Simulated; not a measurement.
## Ionisation potential and electron affinity of WS2 (2H monolayer)

Aim: where the band edges of WS2 (2H monolayer) lie below the vacuum, level by level.

Program: an electronic-structure code. Level of theory: density functionals and G0W0, plane waves, PAW, Coulomb interaction cut off across the vacuum. Results are calculated unless marked as measured.

## (1) The starting structure

The cell holds 3 atoms: 1 W and 2 S. Its edges and angles: a = 3.160 Å, b = 3.160 Å, c = 29.500 Å, α = 90.0°, β = 90.0°, γ = 120.0°. Vacuum lies along c.

The structure was relaxed with PBE-D3(BJ). In the band run's own cell and settings the largest force is 0.10 eV/Å. The runs that relaxed it are not among those shown. Spin-orbit coupling is left out unless a step names it. The default PAW set here is soft_1. Its files were made with PBE. The Coulomb interaction is cut off across the vacuum.

## (2) PBE, 9×9×1 mesh

Levels along a band path, at the cheap level, show where the edges lie and whether the meshes to come will hold them.

This step: DFT, PBE, plane waves, PAW.

input.yaml

```yaml
crystal:
  lattice:
    - [3.1595844347, 0.0, 0.0]
    - [-1.5797922173, 2.7362803858, 0.0]
    - [0.0, 0.0, 29.5]
  atoms:
    - { symbol: W, position: [0.3333333333, 0.6666666667, 0.5] }
    - { symbol: S, position: [0.6666666667, 0.3333333333, 0.5534269388] }
    - { symbol: S, position: [0.6666666667, 0.3333333333, 0.4465730612] }
  periodic: [true, true, false]
kpoints:
  mp_grid: { grid: [9, 9, 1] }
  band_path:
    path:
      - [0, 0, 0]
      - [0.5, 0, 0]
      - [0.3333333333333, 0.3333333333333, 0]
      - [0, 0, 0]
    npoints: 10
hamiltonian:
  xc: pbe
  pseudopotentials: { kind: paw, paw: { folder: "./paw" } }
scf:
  occupations: { method: fermi_dirac, width: 0.02 }
  n_extra_bands: 5
output:
  eigenvalues: true
  forces: true
  stress: true
  write_density: true
  write_potential: true
  elf: true
  volumetric_format: npy
```

Launch:

```
$ dft run input.yaml --threads 3 --pin off --max-ram 92160MiB --backend cuda --events-out ev --progress --plain --runs-dir out --devices 1 --max-vram 13GiB
```

Numbers of over 12 decimals in the logs are rounded to 6 here.

The log of the run:

```text
scf.n_extra_bands = 5 over 13 filled bands (N_el = 26.0): the run solves 18 bands
GPUs: using 1 of 1 available (devices: 1).
Engine: dft, x86_64-unknown-linux-gnu
Pseudopotentials: kind: paw
Pseudopotential: W, paw, valence charge 14, recommended cutoff 420 eV (normal), <dir>
Pseudopotential: S, paw, valence charge 6, recommended cutoff 420 eV (normal), <dir>
Functional definition: PBE
  parameter kappa = 0.804
  parameter beta = 0.066725
  exchange = pbe_x(kappa = kappa, mu = beta*pi^2/3)
  correlation = pbe_c(beta = beta)
device memory: the entry about to start is reckoned to put 1.6 GiB on a device that reports 77.3 GiB free (of which the cap on the GPU budget leaves the run 13.0 GiB)
GPU FFT provider: cuFFT
GPU libraries: cuBLAS 13.8.2, cuFFT 12.4.0, cuSOLVER 12.3.4
Crystal: 3 atoms, lattice volume = 255.043 Å³
Basis set: ecut = 420 eV, 4935 PW (Γ), exchange–correlation on 48×48×400 points (8 copies of the dense FFT grid, shifted against one another)
Bands: 18, of which v1, the nominal top of the filled ones, is band 13 counted from 1 (12 counted from 0)
Symmetry: 12 space group operations
Space group: P-6m2 (ITA 187), of the structure as read, at distance tolerance 6.3e-5 Å
k-points: 12 of 81 (time reversal used)
Non-local potential: W, projectors of the file, l = 0: 3, l = 1: 2, l = 2: 2, l = 3: 1
Non-local potential: S, projectors of the file, l = 0: 2, l = 1: 2, l = 2: 1
PAW form: soft (Blöchl's): semilocal exchange-correlation on the pseudo side does not see the compensation charge
PAW one-centre angular grid: W, 590 points (default); XC on 64 Gauss nodes
PAW one-centre angular grid: S, 110 points (default); XC on 64 Gauss nodes
Initial density: superposition of atomic densities (neutral atoms: chi_scale 0, normalization atom)
Initial wavefunctions: pseudopotential atomic-orbital guess
GPU buffer pool allocated for 115200 grid points (all kernels)
GPU transforms: local potential and band sums: pruned to the plane-wave sphere, on 24×24×200
Functional: x = pbe(κ = 0.804, μ = 0.219515), c = pbe(β = 0.066725)
SCF iter   1: F=—  HF=-12192.943357 eV  |F-HF|=—  |Δ(HF+E_count)|=         —  Δρ=2.15e-2  dr2=1.36e0  ethr=3.10e-3  ⟨swp⟩=19.1  Hψ=2599  notcnv=0
preconditioner: auto → none  [insulator: Δε(μ)=1.923 eV  Ē_g=9.702 eV  σ=0.020 eV  W_gap=1.00  n_scr=16 (ndim 8)  ℏωp=9.9 eV  f_vac=0.756  D(μ)=0.00/eV (n_scr^D=0)  ε∞_Penn≈2.0]
SCF iter   2: F=—  HF=-12192.562622 eV  |F-HF|=—  |Δ(HF+E_count)|=   3.81e-1  Δρ=9.19e-3  dr2=2.26e-1  ethr=3.10e-3  ⟨swp⟩=4.4  Hψ=650  notcnv=0  defer=12
SCF iter   3: F=—  HF=-12192.589261 eV  |F-HF|=—  |Δ(HF+E_count)|=   2.66e-2  Δρ=7.46e-3  dr2=4.05e-1  ethr=8.71e-4  ⟨swp⟩=4.3  Hψ=520  notcnv=0  defer=12
SCF iter   4: F=—  HF=-12192.526475 eV  |F-HF|=—  |Δ(HF+E_count)|=   6.28e-2  Δρ=3.42e-3  dr2=2.08e-2  ethr=8.71e-4  ⟨swp⟩=3.7  Hψ=456  notcnv=0  defer=12
SCF iter   5: F=—  HF=-12192.525994 eV  |F-HF|=—  |Δ(HF+E_count)|=   4.81e-4  Δρ=6.08e-4  dr2=1.62e-3  ethr=8.01e-5  ⟨swp⟩=3.8  Hψ=488  notcnv=0  defer=12
SCF iter   6: F=—  HF=-12192.525796 eV  |F-HF|=—  |Δ(HF+E_count)|=   1.98e-4  Δρ=2.20e-4  dr2=7.65e-5  ethr=6.22e-6  ⟨swp⟩=2.9  Hψ=386  notcnv=0  defer=12
SCF iter   7: F=—  HF=-12192.525866 eV  |F-HF|=—  |Δ(HF+E_count)|=   7.02e-5  Δρ=4.48e-5  dr2=1.32e-5  ethr=2.94e-7  ⟨swp⟩=3.2  Hψ=448  notcnv=0  defer=12
SCF iter   8: F=—  HF=-12192.525863 eV  |F-HF|=—  |Δ(HF+E_count)|=   2.97e-6  Δρ=1.48e-5  dr2=1.23e-6  ethr=5.08e-8  ⟨swp⟩=3.3  Hψ=392  notcnv=0  defer=12
SCF iter   9: F=-12192.525863 eV  HF=-12192.525863 eV  |F-HF|=3.52e-8  |Δ(HF+E_count)|=   1.93e-7  Δρ=3.36e-6  dr2=4.54e-8  ethr=3.85e-10  ⟨swp⟩=27.2  Hψ=2910  notcnv=0
SCF 1 converged in 9 iterations: F = -12192.525863 eV  dr2 = 4.54e-8
[...]
device memory: the entry about to start is reckoned to put 1.5 GiB on a device that reports 72.7 GiB free (of which the cap on the GPU budget leaves the run 13.0 GiB)
NSCF: frozen V_eff on 31 k-points, pencils in batches of 32, up to order 80
SCF converged after 9 iterations
Free energy (F): -12192.525863 eV
Harris-Foulkes:  -12192.525863 eV  (|F-HF|=3.52e-8)
Internal energy: -12192.525863 eV  (E = F + TS)
E sigma→0 (E₀):  -12192.525863 eV
Fermi energy:    -4.725440 eV
--- Per-component energies (eV) ---
  E_band       = -622.096658
  E_kinetic    = 634.168510
  E_local      = -43534.995386  (includes V_loc(G=0)·N_el)
  E_nonlocal   = 43.788974
  E_hartree    = 21406.757041
  E_xc         = -445.880883
  E_vxc        = -397.322562  (∫ρ·V_xc dr)
  E_paw        = -9794.687385  (= ΣΔE_a)
  E_vpaw       = -181.246422  (= ΣTr[D̂ρ^β])
  E_aug_tail   = 0.000155  (compensation charges beyond the density's cutoff)
  E_ewald      = 19498.323112
  E_smearing   = -0.000000  (= −TS)
  E_closure    = -0.000000  (closes the sum)
  Σ components = -12192.525863   (vs F -12192.525863, Δ=0.00e0)
--- Forces (eV/Å), atoms counted from 1 ---
  atom   1  W     -0.00000000     0.00000000     0.00000000
  atom   2  S      0.00000000    -0.00000000     0.10033868
  atom   3  S      0.00000000    -0.00000000    -0.10033868
  max |Σ_I F_I| component: 3.24e-17 eV/Å
--- 2D stress c σ (N/m, compression-positive) ---
        1.813898       0.000000       0.000000
        0.000000       1.813898       0.000000
        0.000000       0.000000       0.000000
  P = ½ c Tr σ = 1.8139 N/m
--- Band table (eV; the first three rows and the last of 12) ---
  k-point 0: bands = [... 9 lower, -7.8800, -7.2534, -7.2534, -5.8179, -2.7461, -2.7461, -2.6145, -2.6145, ... 1 higher]
  k-point 1: bands = [... 9 lower, -8.2988, -7.5652, -7.0600, -5.9178, -3.0749, -2.8802, -2.7881, -2.3821, ... 1 higher]
  k-point 2: bands = [... 9 lower, -8.1896, -7.7857, -7.2773, -6.4193, -3.4318, -3.0668, -2.6308, -1.6882, ... 1 higher]
  k-point 11: bands = [... 9 lower, -9.5821, -8.9744, -8.1159, -5.6855, -3.7654, -2.3916, -1.6127, -0.0446, ... 1 higher]
```

Wall time 12 s (1 × NVIDIA H100 80GB HBM3 (shared by 6 runs) with 3 threads of AMD EPYC 7R13 (Zen 3), shared host); peak memory 0.98 GiB; 3.2 s of CPU time.

The column dr2 measures how far the density is from self-consistency, as an energy; F and HF (Harris–Foulkes) agree once it is small.

Numbers from this step:

```yaml
filled_bands: 13
gap: 1.920 eV
valence_top_at: K
conduction_bottom_at: K
least_direct_gap: 1.920 eV
cell_height: 29.5 Å
thickness_between_outer_atoms: 3.152 Å
ionisation_potential_top_face: 5.685 eV
electron_affinity_top_face: 3.765 eV
```

The gap is direct, at (0.333, 0.333, 0.000).

Table of planar mean of the electrostatic potential energy by height above the sheet's middle:

height above the sheet's middle (Å), planar mean of the electrostatic potential energy (eV) and a bar from the least value:
```
     -5.0        0.0 ##############################
     -4.5        0.0 ##############################
     -4.0        0.0 ##############################
     -3.5       -0.1 ##############################
     -3.0       -0.6 #############################
     -2.5       -2.8 ##########################
     -2.0      -11.0 ##############
     -1.5      -14.5 #########
     -1.0      -12.7 ###########
     -0.5      -16.8 ######
      0.0      -20.6 
      0.5      -16.8 ######
      1.0      -12.7 ###########
      1.5      -14.5 #########
      2.0      -11.0 ##############
      2.5       -2.8 ##########################
      3.0       -0.6 #############################
      3.5       -0.1 ##############################
      4.0        0.0 ##############################
      4.5        0.0 ##############################
      5.0        0.0 ##############################
```

## (3) HSE06, 9×9×1 mesh

The screened hybrid is the usual rung above semilocal functionals: a quarter of exact exchange, cut off beyond a few ångström.

This step: DFT, HSE06, plane waves, PAW.

input.yaml: that of step 2 with these lines changed.

```diff
@@ -13,13 +13,9 @@
   band_path:
-    path:
-      - [0, 0, 0]
-      - [0.5, 0, 0]
-      - [0.3333333333333, 0.3333333333333, 0]
-      - [0, 0, 0]
-    npoints: 10
+    path: [[0.0, 0.0, 0.0], [0.5, 0.0, 0.0], [0.3333333333, 0.3333333333, 0.0]]
+    npoints: 1
 hamiltonian:
-  xc: pbe
+  xc: hse06
   pseudopotentials: { kind: paw, paw: { folder: "./paw" } }
 scf:
-  occupations: { method: fermi_dirac, width: 0.02 }
+  occupations: { method: fixed }
   n_extra_bands: 5
@@ -27,4 +23,2 @@
   eigenvalues: true
-  forces: true
-  stress: true
   write_density: true
```

The log of the run:

```text
[...]
GPUs: using 1 of 1 available (devices: 1).
[...]
davidson cushion auto → on  (no smearing: the cushion is to keep the highest requested band from converging to the state above it; pin scf.eigensolver.cushion to override)
[...]
GPU FFT provider: cuFFT
GPU libraries: cuBLAS 13.8.2, cuFFT 12.4.0, cuSOLVER 12.3.4
Crystal: 3 atoms, lattice volume = 255.043 Å³
Basis set: ecut = 420 eV, 4935 PW (Γ)
Bands: 18, of which v1, the nominal top of the filled ones, is band 13 counted from 1 (12 counted from 0)
Symmetry: 12 space group operations
[...]
k-points: 12 of 81 (time reversal used)
[...]
GPU buffer pool allocated for 115200 grid points (all kernels)
[...]
iter 1 solved again at ethr=5.50e-3 eV; its pass at ethr=1.00e-1 eV (dr2=1.43e0 eV) is discarded
[...]
hybrid SCF converged: 2 outer / 8 inner (+5 warm-up), last move |dexx| = 2.25e-7 eV, tail = 1.98e-7 eV
Stability not checked: this state was not tested for a lower state beside it, because the functional holds exact exchange (a hybrid, or Hartree-Fock), whose exchange loop this test does not read (fock_operator; see scf.lower_state_search)
Free energy (F): -12194.497217 eV
Frozen-core exchange: fock
[...]
Internal energy: -12194.497217 eV  (E = F + TS)
E sigma→0 (E₀):  -12194.497217 eV
Fermi energy:    -6.089762 eV
[...]
--- Band table (eV; the first three rows and the last of 12) ---
  k-point 0: bands = [... 9 lower, -8.6683, -7.8814, -7.8814, -6.2551, -2.4192, -2.4192, -2.3197, -2.3197, ... 1 higher]
  k-point 1: bands = [... 9 lower, -9.1080, -8.2292, -7.7399, -6.3815, -2.8213, -2.5552, -2.5160, -2.0156, ... 1 higher]
  k-point 2: bands = [... 9 lower, -8.9349, -8.5429, -8.0135, -6.9515, -3.2171, -2.8247, -2.2849, -1.2409, ... 1 higher]
  k-point 11: bands = [... 9 lower, -10.5789, -9.8726, -8.9633, -6.0898, -3.6742, -2.0117, -1.2036, 0.5802, ... 1 higher]
  the weakly bound empty levels are not read free of the cell's end (exact_exchange)
```

Wall time 39 s (1 × NVIDIA H100 80GB HBM3 (shared by 6 runs) with 3 threads); peak memory 1.5 GiB; 20 s of CPU time.

This step gave:

| Property | Result |
| --- | --- |
| gap | 2.416 eV |
| valence top at | K |
| conduction bottom at | K |
| least direct gap | 2.416 eV |
| cell height | 29.5 Å |
| thickness between outer atoms | 3.152 Å |
| ionisation potential (top face) | 6.090 eV |
| electron affinity (top face) | 3.674 eV |
| exact-exchange fraction | 0.25 |

The gap stands +0.50 eV against PBE.

## (4) G0W0@PBE, 217 bands, 9×9×1 mesh

G0W0 replaces the xc potential by the self-energy, built once from these orbitals. Only a window of levels is corrected, while the sums run over the empty bands that the input names.

This step: G0W0 on PBE, plane waves, PAW.

input.yaml

```yaml
crystal:
  lattice:
    - [3.1595844347, 0.0, 0.0]
    - [-1.5797922173, 2.7362803858, 0.0]
    - [0.0, 0.0, 29.5]
  atoms:
    - { symbol: W, position: [0.3333333333, 0.6666666667, 0.5] }
    - { symbol: S, position: [0.6666666667, 0.3333333333, 0.5534269388] }
    - { symbol: S, position: [0.6666666667, 0.3333333333, 0.4465730612] }
  periodic: [true, true, false]
kpoints:
  mp_grid: { grid: [9, 9, 1] }
hamiltonian:
  xc: pbe
  pseudopotentials: { kind: paw, paw: { folder: "./paw" } }
scf:
  occupations: { method: fixed }
gw:
  n_empty_bands: 204
  ecut_chi: 50
  qp_bands: [v2, c2]
  qp_kpoints: band_edges
  screening: { model: contour_deformation }
```

The log of the run:

```text
GPUs: using 1 of 1 available (devices: 1).
[...]
GPU FFT provider: cuFFT
GPU libraries: cuBLAS 13.8.2, cuFFT 12.4.0, cuSOLVER 12.3.4
Crystal: 3 atoms, lattice volume = 255.043 Å³
Basis set: ecut = 420 eV, 4935 PW (Γ)
Bands: 17, of which v1, the nominal top of the filled ones, is band 13 counted from 1 (12 counted from 0)
Symmetry: 12 space group operations
[...]
k-points: 12 of 81 (time reversal used)
[...]
1    15     -2.8798   -13.6185    -3.7678   -18.2932  0.7498    -1.9506    -1.9729  root
[...]
11    12     -8.1156   -19.8639     2.9766   -16.6437  0.7093    -8.3612    -8.3591  root
    11    13     -5.6851   -18.8195     0.6746   -18.1494  0.7480    -5.6805    -5.6805  root
    11    14     -3.7650   -15.8389    -3.2212   -19.9093  0.7493    -2.8994    -2.9158  root
    11    15     -2.3912   -12.1302    -4.0249   -17.0042  0.7459    -1.5207    -1.5422  root
[key lines of the parts left out:]
SCF converged after 10 iterations
Free energy (F): -12192.525900 eV
Fermi energy:    -5.685076 eV
```

Wall time 27 s (1 × NVIDIA H100 80GB HBM3 (shared by 6 runs) with 3 threads); peak memory 1.4 GiB.

This step gave:

```
bands summed                                 : 217
plane waves in the screening matrix          : 197
G0W0 gap on the mesh                         : 2.765 eV
k of the valence top                         : 0.3333, 0.3333, 0
k of the conduction bottom                   : 0.3333, 0.3333, 0
starting gap on the mesh                     : 1.920 eV
least direct G0W0 gap on the computed points : 2.765 eV
```

The gap on the mesh goes from 1.92 eV to 2.76 eV, a correction of +0.84 eV. Between the two edge states, bare exchange in place of the xc potential would open the gap by 4.74 eV, and correlation takes back 3.90 eV.

## (5) G0W0@PBE, 507 bands, 9×9×1 mesh

Bands and screening cutoff are moved together, since each hides the error of the other.

input.yaml: that of step 4 with these lines changed.

```diff
@@ -17,5 +17,6 @@
   occupations: { method: fixed }
+  convergence: { dr2_threshold: 1.0e-10 }
 gw:
-  n_empty_bands: 204
-  ecut_chi: 50
+  n_empty_bands: 494
+  ecut_chi: 90.0
   qp_bands: [v2, c2]
```

The log of the run:

```text
GPUs: using 1 of 1 available (devices: 1).
[...]
GPU FFT provider: cuFFT
GPU libraries: cuBLAS 13.8.2, cuFFT 12.4.0, cuSOLVER 12.3.4
Crystal: 3 atoms, lattice volume = 255.043 Å³
Basis set: ecut = 420 eV, 4935 PW (Γ)
Bands: 17, of which v1, the nominal top of the filled ones, is band 13 counted from 1 (12 counted from 0)
Symmetry: 12 space group operations
[...]
k-points: 12 of 81 (time reversal used)
[...]
1    15     -2.8798   -13.6186    -4.0405   -18.2932  0.7445    -2.2356    -2.2457  root
[...]
11    12     -8.1155   -19.8639     2.7009   -16.6438  0.7053    -8.6450    -8.6348  root
    11    13     -5.6851   -18.8196     0.3926   -18.1495  0.7429    -5.9639    -5.9626  root
    11    14     -3.7651   -15.8389    -3.5197   -19.9093  0.7429    -3.2081    -3.2144  root
    11    15     -2.3912   -12.1302    -4.2535   -17.0042  0.7414    -1.7602    -1.7709  root
[key lines of the parts left out:]
SCF converged after 12 iterations
Free energy (F): -12192.525900 eV
Fermi energy:    -5.685094 eV
```

It took 61 s on 1 × NVIDIA H100 80GB HBM3 (shared by 6 runs) with 3 threads; peak memory 2.3 GiB; 70 s of CPU time.

Numbers from this step:

* bands summed: 507
* plane waves in the screening matrix: 543
* G0W0 gap on the mesh: 2.748 eV
* k of the valence top: 0.3333, 0.3333, 0
* k of the conduction bottom: 0.3333, 0.3333, 0
* starting gap on the mesh: 1.920 eV
* least direct G0W0 gap on the computed points: 2.748 eV

Against the run with 9×9×1 mesh, 204 empty bands, screening to 50 eV, the gap moves by −0.017 eV.

## (6) Edges on one scale

Energies in eV below the vacuum level of the top face. Times are wall times on 1 × NVIDIA H100 80GB HBM3 (shared by 6 runs) with 3 threads of AMD EPYC 7R13 (Zen 3), shared host, good to a factor of about two.

| level | mesh | ionisation potential | electron affinity | difference | time |
| --- | --- | --- | --- | --- | --- |
| PBE | 9×9×1 | 5.69 | 3.77 | 1.92 | 12 s |
| HSE06 | 9×9×1 | 6.09 | 3.67 | 2.42 | 39 s |
| G0W0@PBE, 217 bands | 9×9×1 | 5.68 | 2.92 | 2.76 | 27 s |
| G0W0@PBE, 507 bands | 9×9×1 | 5.96 | 3.21 | 2.75 | 61 s |

## (7) Outcome

* PBE: IP 5.69 eV, EA 3.77 eV
* HSE06: IP 6.09 eV, EA 3.67 eV
* G0W0@PBE, 507 bands (short of the band limit): IP 5.96 eV, EA 3.21 eV
* estimated G0W0 limit: IP 6.17 eV, EA 3.44 eV
* known limits: not at the basis limit; coarse mesh for a sheet; no spin-orbit coupling

**Reading.** From 217 to 507 bands the ionisation potential grows by +0.28 eV while the gap changes by −0.02 eV. A line in one over the bands estimates limits of 6.17 eV and 3.44 eV. Against PBE, G0W0 at that limit moves the valence edge by −0.49 eV and the conduction edge by +0.33 eV. Absolute G0W0 levels, the valence edge above all, usually converge more slowly with bands than the gap, and all values hold for this one mesh. The mesh in the plane is coarse for a sheet; gap and any exciton binding can still move on denser ones. The many-body steps are scalar-relativistic: spin-orbit coupling is not in them.

[Paths, hosts, dates, memory and timing lines, banners, echoed tables and standing remarks are left out of the program output.]

[Logs are printed without paths, hosts, clocks, repeated set-up lines and the standing remarks that a program may print on its own settings, such as how far it seeks lower states.]

[Runs of the session that timed out or met a known fault of the program may be left out.]

[Cells called generated may have been cut or substituted from an entry of the Crystallography Open Database or the Materials Project.]

[Hosts, paths, dates, database ids (printed as entryN), source tags and the programs' standing remarks are cut or masked in the printed files.]
